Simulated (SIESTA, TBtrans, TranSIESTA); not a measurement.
# Transport through BN in line between two Os chains (relaxed at zero bias, lead layers held)

How does BN in line between two Os chains (relaxed at zero bias, lead layers held) carry current as the voltage rises? The current runs along the third cell vector; the first and last atoms are layers of the leads.

Main program and level: SIESTA 5.4.2, TranSIESTA 5.4.2 and TBtrans 5.4.2; PBEsol, numerical atomic orbitals (SZP), PseudoDojo norm-conserving files converted to PSML; Green functions with half-infinite leads, in the first sound run; inputs show where later runs differ.

## Step 1: The structure

The cell holds 14 atoms: 12 Os, 1 B and 1 N. Cell: a = 9.000 Å, b = 9.000 Å, c = 29.985 Å, α = 90.0°, β = 90.0°, γ = 90.0°. Regions: left electrode layer, 4 atoms (4 Os); scattering region, 6 atoms (4 Os, 1 B and 1 N); right electrode layer, 4 atoms (4 Os). Vacuum lies along a and b. The structure's axis is c.

## Step 2: Relaxing the channel

Contact distances set the coupling to the leads, so they are relaxed before any transport step; the lead layers are held so that they stay copies of the electrode cell.

Contents of RELAX.fdf:

```
SystemLabel RELAX
NumberOfAtoms 14
NumberOfSpecies 3
%block ChemicalSpeciesLabel
  1 76 Os
  2 5 B
  3 7 N
%endblock ChemicalSpeciesLabel
LatticeConstant 1.0 Ang
%block LatticeVectors
  9.000000 0.000000 0.000000
  0.000000 9.000000 0.000000
  0.000000 0.000000 29.985000
%endblock LatticeVectors
AtomicCoordinatesFormat Ang
%block AtomicCoordinatesAndAtomicSpecies
  4.500000 4.500000 1.140000 1
  4.500000 4.500000 3.420000 1
  4.500000 4.500000 5.700000 1
  4.500000 4.500000 7.980000 1
  4.500000 4.500000 10.260000 1
  4.500000 4.500000 12.540000 1
  4.500000 4.500000 14.440600 2
  4.500000 4.500000 15.720600 3
  4.500000 4.500000 17.445000 1
  4.500000 4.500000 19.725000 1
  4.500000 4.500000 22.005000 1
  4.500000 4.500000 24.285000 1
  4.500000 4.500000 26.565000 1
  4.500000 4.500000 28.845000 1
%endblock AtomicCoordinatesAndAtomicSpecies
XC.Functional GGA
XC.Authors PBEsol
PAO.BasisSize DZP
PAO.EnergyShift 0.01 Ry
PAO.SplitNorm 0.15
Mesh.Cutoff 300 Ry
ElectronicTemperature 800 K
Spin non-polarized
MaxSCFIterations 100
SCF.MustConverge false
SCF.DM.Tolerance 0.0002
SCF.H.Tolerance 0.002 eV
SCF.Mixer.Method Pulay
SCF.Mixer.Weight 0.1
SCF.Mixer.History 10
WriteMullikenPop 1
%block kgrid.MonkhorstPack
  1 0 0 0.0
  0 1 0 0.0
  0 0 4 0.0
%endblock kgrid.MonkhorstPack
MD.TypeOfRun Broyden
MD.Steps 40
MD.MaxForceTol 0.05 eV/Ang
MD.MaxDispl 0.15 Ang
Geometry.Must.Converge false
WriteForces true
WriteMDXmol true
%block Geometry.Constraints
  atom [1 -- 4]
  atom [11 -- 14]
%endblock Geometry.Constraints
```

Command:

```console
$ OMP_NUM_THREADS=1 mpirun -n 4 siesta RELAX.fdf > relax.out
```

Log:

```text
[set-up: chosen lines alone; mixer, timer, moment and ruler lines and repeats of a warning are left out throughout]
                           *  WELCOME TO SIESTA  *
reinit: Reading from file RELAX.fdf
reinit: System Label: RELAX
Semicore shell(s) with  8 electrons included in the valence for Os
%block PAO.Basis                 # Define Basis set
# WARNING: This information might be incomplete!
Os                    5                    # Species label, number of l-shells
 n=5   0   1                         # n, l, Nzeta
   2.625
   1.000
 n=6   0   2                         # n, l, Nzeta
   6.406      4.701
   1.000      1.000
 n=5   1   1                         # n, l, Nzeta
   3.094
   1.000
 n=6   1   1                         # n, l, Nzeta
   6.406
   1.000
 n=5   2   2                         # n, l, Nzeta
   5.047      3.452
   1.000      1.000
B                     2                    # Species label, number of l-shells
 n=2   0   2                         # n, l, Nzeta
   5.254      3.677
   1.000      1.000
 n=2   1   2 P   1                   # n, l, Nzeta, Polarization, NzetaPol
   6.368      4.462
   1.000      1.000
N                     2                    # Species label, number of l-shells
 n=2   0   2                         # n, l, Nzeta
   3.944      2.622
   1.000      1.000
 n=2   1   2 P   1                   # n, l, Nzeta, Polarization, NzetaPol
   4.772      3.157
   1.000      1.000
%endblock PAO.Basis
siesta: System type = chain
initatomlists: Number of atoms, orbitals, and projectors:     14   254   400
redata: Spin configuration                          = none
redata: Mesh Cutoff                                 =   300.0000 Ry
redata: Max. number of SCF Iter                     =      100
Total number of electrons:   200.000000
siesta: k-grid: Number of k-points = 3
  [ 1 -- 4 ]
  [ 11 -- 14 ]
                        Begin Broyden opt. move =      0
Attempting to read DM from file... Failed...
InitMesh: MESH = 96 x 96 x 320 = 2949120
InitMesh: Mesh cutoff (required, used) =   300.000   314.456 Ry
[...]
iscf     Eharris(eV)        E_KS(eV)     FreeEng(eV)     dDmax    Ef(eV) dHmax(eV)
   scf:    1   -33076.125176   -33233.568433   -33234.006801  1.212444 -2.562774 32.967624
   scf:    2   -30847.745271   -32556.426724   -32556.803110  2.117903 -3.243095116.061749
   scf:    3   -32579.269701   -33179.551952   -33180.015224  2.224698 -3.172428 41.938176
   scf:    4   -33046.821592   -33204.272527   -33204.680801  1.626955 -3.336072 40.239745
   scf:    5   -33188.784890   -33256.046034   -33256.506633  0.810040 -3.468209 26.863012
   scf:    6   -33234.677135   -33282.151532   -33282.638019  0.530764 -3.764105 14.221438
   scf:    7   -33275.771570   -33291.724437   -33292.269678  0.404190 -3.972951 12.729693
   scf:    8   -33294.630860   -33298.010407   -33298.567586  0.249841 -4.095079  5.355112
   scf:    9   -33267.012369   -33289.564581   -33290.062653  0.402659 -4.374993 16.501790
   scf:   10   -33301.271997   -33296.921335   -33297.446892  0.180216 -4.405964  8.889897
   scf:   11   -33301.202983   -33300.087112   -33300.635818  0.126518 -4.414793  2.773064
   scf:   12   -33298.828240   -33300.120574   -33300.670183  0.135671 -4.398491  3.367918
[... 144 or more further cycles, with the geometry moves between them ...]
   scf:    3   -33303.638943   -33301.163146   -33301.675967  0.759646 -4.343051  0.991526
   scf:    4   -33301.230745   -33301.229443   -33301.742077  0.028277 -4.343281  0.128111
   scf:    5   -33301.228892   -33301.230344   -33301.743113  0.002645 -4.343222  0.077311
   scf:    6   -33301.230257   -33301.230725   -33301.743439  0.002102 -4.343271  0.043200
   scf:    7   -33301.230870   -33301.230867   -33301.743538  0.000717 -4.343202  0.020861
   scf:    8   -33301.230823   -33301.230872   -33301.743554  0.000673 -4.343171  0.015918
   scf:    9   -33301.230809   -33301.230853   -33301.743559  0.000693 -4.343113  0.012447
   scf:   10   -33301.230891   -33301.230874   -33301.743564  0.000173 -4.343106  0.011679
   scf:   11   -33301.230922   -33301.230900   -33301.743569  0.000169 -4.342973  0.003447
   scf:   12   -33301.230876   -33301.230889   -33301.743570  0.000083 -4.342927  0.003885
   scf:   13   -33301.230908   -33301.230898   -33301.743571  0.000041 -4.342912  0.002182
   scf:   14   -33301.230880   -33301.230889   -33301.743571  0.000035 -4.342893  0.001194
SCF Convergence by DM+H criterion
max |DM_out - DM_in|         :     0.0000353977
max |H_out - H_in|      (eV) :     0.0011936960
SCF cycle converged after 14 iterations
[...]
siesta: E_KS(eV) =           -33301.2309
[...]
Max    0.010857    constrained
[...]
outcoor: Relaxed atomic coordinates (Ang):
[...]
siesta: Final energy (eV):
siesta:  Band Struct. =   -6450.466186
siesta:       Kinetic =    9448.455316
siesta:       Hartree =   24621.705553
siesta:         Edftu =       0.000000
siesta:       Eso     =       0.000000
siesta:    Ext. field =       0.000000
siesta:         Exch. =   -6319.519335
siesta:         Corr. =    -454.852580
siesta:     Bulk bias =       0.000000
siesta:   Exch.-corr. =   -6774.371915
siesta:  Ion-electron =  -60434.941572
siesta:       Ion-ion =    -162.078271
siesta:       Ekinion =       0.000000
siesta: D3 dispersion =       0.000000
siesta:         Total =  -33301.230889
siesta:         Fermi =      -4.342893
siesta: Atomic forces (eV/Ang):
siesta:      1   -0.000000    0.000000    1.208688
siesta:      2    0.000000   -0.000000   -0.431469
siesta:      3   -0.000000   -0.000000   -1.397210
siesta:      4   -0.000000   -0.000000    0.135725
siesta:      5    0.000000   -0.000000   -0.001681
siesta:      6    0.000000   -0.000000    0.005037
siesta:      7    0.000000    0.000000   -0.010857
siesta:      8    0.000000    0.000000   -0.002555
siesta:      9    0.000000   -0.000000    0.001076
siesta:     10   -0.000000   -0.000000   -0.008226
siesta:     11    0.000000    0.000000    0.268415
siesta:     12   -0.000000   -0.000000    1.273534
siesta:     13   -0.000000    0.000000   -0.202619
siesta:     14    0.000000   -0.000000   -0.851571
siesta: ----------------------------------------
siesta:    Tot    0.000000   -0.000000   -0.013714
[...]
WARNING: BASIS_ENTHALPY and BASIS_HARRIS_ENTHALPY files are deprecated. They will be removed in future releases.
[...]
Mulliken Atomic Populations:
Atom #   charge [q] valence [e]  Species
     1    -0.011388   16.011388  Os
     2     0.031151   15.968849  Os
     3    -0.022613   16.022613  Os
     4     0.004539   15.995461  Os
     5     0.017269   15.982731  Os
     6     0.180337   15.819663  Os
     7    -0.543186    3.543186  B
     8     0.073331    4.926669  N
     9     0.308241   15.691759  Os
    10    -0.040656   16.040656  Os
    11    -0.000877   16.000877  Os
    12    -0.008285   16.008285  Os
    13     0.022832   15.977168  Os
    14    -0.010698   16.010698  Os
--------------------
 Total     0.000000
[...]
Job completed
Job completed
```

It took 1.9 min on 4 MPI ranks of Arm Neoverse V2, shared host; peak memory 1.1 GiB.

The steps of the relaxation:

```
step  energy less that of the first step (eV)
   1                                   0.0000
   2                                  -0.5057
   3                                  -0.6427
   4                                  -0.7181
   5                                  -0.7500
   6                                  -0.7526
```

The atoms that moved most (Å):

```csv
atom,dx,dy,dz,length
Os6,0.000,0.000,-0.165,0.165
Os9,0.000,0.000,0.149,0.149
Os5,0.000,0.000,-0.088,0.088
Os10,0.000,0.000,0.049,0.049
B7,0.000,0.000,-0.023,0.023
N8,0.000,0.000,0.020,0.020
```

Final coordinates:

```xyz
14
Lattice="9.0000 0.0000 0.0000 0.0000 9.0000 0.0000 0.0000 0.0000 29.9850" Properties=species:S:1:pos:R:3
Os    4.5000    4.5000    1.1400
Os    4.5000    4.5000    3.4200
Os    4.5000    4.5000    5.7000
Os    4.5000    4.5000    7.9800
Os    4.5000    4.5000   10.1723
Os    4.5000    4.5000   12.3754
B     4.5000    4.5000   14.4173
N     4.5000    4.5000   15.7402
Os    4.5000    4.5000   17.5942
Os    4.5000    4.5000   19.7739
Os    4.5000    4.5000   22.0050
Os    4.5000    4.5000   24.2850
Os    4.5000    4.5000   26.5650
Os    4.5000    4.5000   28.8450
```

This step gave:

* free energy: -33301.7436 eV
* Fermi energy: -4.343 eV
* orbitals: 254
* largest force component on a free atom: 0.01086 eV/Å
* geometry steps: 7

The path lists 6 of the run's 7 geometries; the energy of the last one is missing from the table. From the first geometry to the last the energy changes by -0.753 eV.

## Step 3: One principal layer of the lead

This step: PBEsol, numerical atomic orbitals (SZP), PseudoDojo norm-conserving files converted to PSML; periodic bulk run (SIESTA 5.4.2).

System of this step: principal layer of the lead. The cell holds 4 atoms: 4 Os. Cell: a = 9.000 Å, b = 9.000 Å, c = 9.120 Å, α = 90.0°, β = 90.0°, γ = 90.0°. Vacuum lies along a and b. The structure's axis is c.

First the electrode alone: a periodic run of one principal layer, saved for the self-energies. Its Fermi level is the reference for all that follows.

Contents of ELEC.fdf:

```
SystemLabel ELEC
NumberOfAtoms 4
NumberOfSpecies 3
%block ChemicalSpeciesLabel
  1 76 Os
  2 5 B
  3 7 N
%endblock ChemicalSpeciesLabel
LatticeConstant 1.0 Ang
%block LatticeVectors
  9.000000 0.000000 0.000000
  0.000000 9.000000 0.000000
  0.000000 0.000000 9.120000
%endblock LatticeVectors
AtomicCoordinatesFormat Ang
%block AtomicCoordinatesAndAtomicSpecies
  4.500000 4.500000 1.140000 1
  4.500000 4.500000 3.420000 1
  4.500000 4.500000 5.700000 1
  4.500000 4.500000 7.980000 1
%endblock AtomicCoordinatesAndAtomicSpecies
XC.Functional GGA
XC.Authors PBEsol
PAO.BasisSize SZP
PAO.EnergyShift 0.01 Ry
PAO.SplitNorm 0.15
Mesh.Cutoff 300 Ry
ElectronicTemperature 300 K
Spin non-polarized
MaxSCFIterations 200
SCF.MustConverge true
SCF.DM.Tolerance 0.0001
SCF.H.Tolerance 0.001 eV
SCF.Mixer.Method Pulay
SCF.Mixer.Weight 0.1
SCF.Mixer.History 10
WriteMullikenPop 1
%block kgrid.MonkhorstPack
  1 0 0 0.0
  0 1 0 0.0
  0 0 34 0.0
%endblock kgrid.MonkhorstPack
Diag.ParallelOverK true
TS.HS.Save true
TS.DE.Save true
```

Command:

```console
$ OMP_NUM_THREADS=1 mpirun -n 4 siesta ELEC.fdf > main.lead.out
```

Log:

```text
[set-up: chosen lines alone; mixer, timer, moment and ruler lines and repeats of a warning are left out throughout]
                           *  WELCOME TO SIESTA  *
reinit: Reading from file ELEC.fdf
reinit: System Label: ELEC
Semicore shell(s) with  8 electrons included in the valence for Os
%block PAO.Basis                 # Define Basis set
# WARNING: This information might be incomplete!
Os                    5                    # Species label, number of l-shells
 n=5   0   1                         # n, l, Nzeta
   2.625
   1.000
 n=6   0   1                         # n, l, Nzeta
   6.406
   1.000
 n=5   1   1                         # n, l, Nzeta
   3.094
   1.000
 n=6   1   1                         # n, l, Nzeta
   6.406
   1.000
 n=5   2   1                         # n, l, Nzeta
   5.047
   1.000
B                     2                    # Species label, number of l-shells
 n=2   0   1                         # n, l, Nzeta
   5.254
   1.000
 n=2   1   1 P   1                   # n, l, Nzeta, Polarization, NzetaPol
   6.368
   1.000
N                     2                    # Species label, number of l-shells
 n=2   0   1                         # n, l, Nzeta
   3.944
   1.000
 n=2   1   1 P   1                   # n, l, Nzeta, Polarization, NzetaPol
   4.772
   1.000
%endblock PAO.Basis
siesta: System type = chain
initatomlists: Number of atoms, orbitals, and projectors:      4    52   128
redata: Spin configuration                          = none
redata: Mesh Cutoff                                 =   300.0000 Ry
redata: Max. number of SCF Iter                     =      200
Total number of electrons:    64.000000
siesta: k-grid: Number of k-points = 18
Attempting to read DM from file... Failed...
InitMesh: MESH = 96 x 96 x 96 = 884736
InitMesh: Mesh cutoff (required, used) =   300.000   306.235 Ry
[...]
iscf     Eharris(eV)        E_KS(eV)     FreeEng(eV)     dDmax    Ef(eV) dHmax(eV)
   scf:    1   -10971.170373   -10978.064475   -10978.085680  1.348769 -2.365334  3.940506
   scf:    2   -10978.473027   -10978.273417   -10978.294749  0.011336 -2.552905  3.241410
   scf:    3   -10978.991107   -10978.714910   -10978.737366  0.041022 -3.402051  0.207280
   scf:    4   -10978.718608   -10978.716978   -10978.739621  0.004346 -3.423706  0.095132
   scf:    5   -10978.719991   -10978.718614   -10978.741028  0.008159 -3.320194  0.041660
   scf:    6   -10978.718671   -10978.718644   -10978.741070  0.000273 -3.325303  0.029925
   scf:    7   -10978.718613   -10978.718654   -10978.741165  0.002106 -3.337217  0.004401
   scf:    8   -10978.718648   -10978.718651   -10978.741165  0.000066 -3.337645  0.003688
   scf:    9   -10978.718647   -10978.718649   -10978.741165  0.000104 -3.339706  0.003881
   scf:   10   -10978.718676   -10978.718663   -10978.741168  0.000288 -3.338212  0.000397
   scf:   11   -10978.718663   -10978.718663   -10978.741168  0.000001 -3.338196  0.000358
SCF Convergence by DM+H criterion
max |DM_out - DM_in|         :     0.0000012308
max |H_out - H_in|      (eV) :     0.0003582675
SCF cycle converged after 11 iterations
[...]
siesta: E_KS(eV) =           -10978.7187
[...]
Max    0.000000    constrained
[...]
siesta: Final energy (eV):
siesta:  Band Struct. =   -2037.274097
siesta:       Kinetic =    3096.524341
siesta:       Hartree =    8043.784875
siesta:         Edftu =       0.000000
siesta:       Eso     =       0.000000
siesta:    Ext. field =       0.000000
siesta:         Exch. =   -2079.179493
siesta:         Corr. =    -148.571043
siesta:     Bulk bias =       0.000000
siesta:   Exch.-corr. =   -2227.750536
siesta:  Ion-electron =  -19686.200090
siesta:       Ion-ion =    -205.077252
siesta:       Ekinion =       0.000000
siesta: D3 dispersion =       0.000000
siesta:         Total =  -10978.718663
siesta:         Fermi =      -3.338196
[...]
WARNING: BASIS_ENTHALPY and BASIS_HARRIS_ENTHALPY files are deprecated. They will be removed in future releases.
[...]
Mulliken Atomic Populations:
Atom #   charge [q] valence [e]  Species
     1     0.000000   16.000000  Os
     2    -0.000000   16.000000  Os
     3     0.000000   16.000000  Os
     4    -0.000000   16.000000  Os
--------------------
 Total    -0.000000
[...]
Job completed
Job completed
```

It took 3.2 s on 4 MPI ranks; peak memory 0.74 GiB.

This step gave:

```
free energy                                    : -10978.7412 eV
Fermi energy                                   : -3.338 eV
orbitals                                       : 52
largest coupling past the next principal layer : 0 eV
```

SIESTA lists orbital radii in bohr. The longest on the lead's atoms, 6.41 bohr, is 3.39 Å, so two such orbitals overlap up to 6.78 Å; the nearest atoms of layers two apart are 11.40 Å apart. The projectors of the pseudopotentials let the Hamiltonian reach a little farther than the overlap.

The open system couples each principal layer to its neighbours alone. The stored Hamiltonian has no element past the next layer.

(Part 1 of 5 ends here.)

[Logs are printed without paths, hosts, clocks, repeated set-up lines and the standing remarks that a program may print on its own settings, such as how far it seeks lower states.]

[Hosts, paths, dates, database ids (printed as entryN), source tags and the programs' standing remarks are cut or masked in the printed files.]

[The hand estimate by Mott's formula is printed only where it lies within 25 % of the full integral.]
